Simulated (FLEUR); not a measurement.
Computed results, one entry a study.

## Magnetic state of 1 ML Cr on Cu(001), 2 substrate layers from several starts

The cell holds 6 atoms: 4 Cu and 2 Cr. Its edges and angles: a = 5.112 Å, b = 3.615 Å, c = 17.618 Å, α = 90.0°, β = 90.0°, γ = 45.0°. pseudomorphic film on the measured substrate lattice, hard-sphere layer spacings, unrelaxed, 14 A of vacuum. Vacuum lies along c.

```
Cu Cr
1.0
     5.11238    0.00000    0.00000
     2.55619    2.55619    0.00000
     0.00000    0.00000   17.61769
Cu Cr
4 2
Direct
  0.00000 0.00000 0.39733
  0.50000 0.00000 0.39733
  0.00000 0.50000 0.49992
  0.50000 0.50000 0.49992
  0.00000 0.00000 0.60267
  0.50000 0.00000 0.60267
```

```yaml
method: PBEsol; all-electron FLAPW film, Dirac cores, scalar-relativistic bands
program: FLEUR MaX-R8.1
settings_of_one_run: kmax 3.6 1/bohr, gmax 10.8 1/bohr, muffin tin radii Cu: 2.29, Cr: 2.29 bohr, lmax Cu: [8, 6], Cr: [8, 6], hist occupations, smearing width 0.08 eV, mixer Anderson, mixing 0.03, max iterations 120, stop 2.00e-5 me/bohr³, film mode on, collinear spin, 5×10×1 k-mesh, mesh matched on, starting moments 0 0 0 0 2.5 -2.5 μB
cost: 4 runs, 8.1 min in all on 4 MPI ranks of Intel Xeon Platinum 8488C (Sapphire Rapids), shared host (the runs of this entry)
notes: This is the lowest of 4 finished starts, no proof of the ground state. A substrate of 2 unrelaxed layers is a model; thickness and relaxation can move these numbers.
lowest_state_found: antiferromagnetic (initial antiferro q=(1/2,1/2,0) +-)
largest_site_spin_moment: 2.89 μB
next_finished_state: antiferromagnetic, 271 meV a seeded atom higher
energy_gained_by_spin_polarisation: 493 meV a seeded atom
```

The lowest state found is antiferromagnetic, reached from the start antiferro q=(1/2,1/2,0) +-, with moments up to 2.89 μB. The next finished state costs 271 meV a seeded atom.

[Logs and program files are shortened in this print: banners, set-up blocks, solver, clock and traceback lines can be left out without a mark of their own.]

[Logs are printed without paths, hosts, clocks, repeated set-up lines and the standing remarks that a program may print on its own settings, such as how far it seeks lower states.]

[Hosts, paths, dates, database ids (printed as entryN), source tags and the programs' standing remarks are cut or masked in the printed files.]

[Where a cell is said to come from a database of computed structures, the database is the Materials Project.]
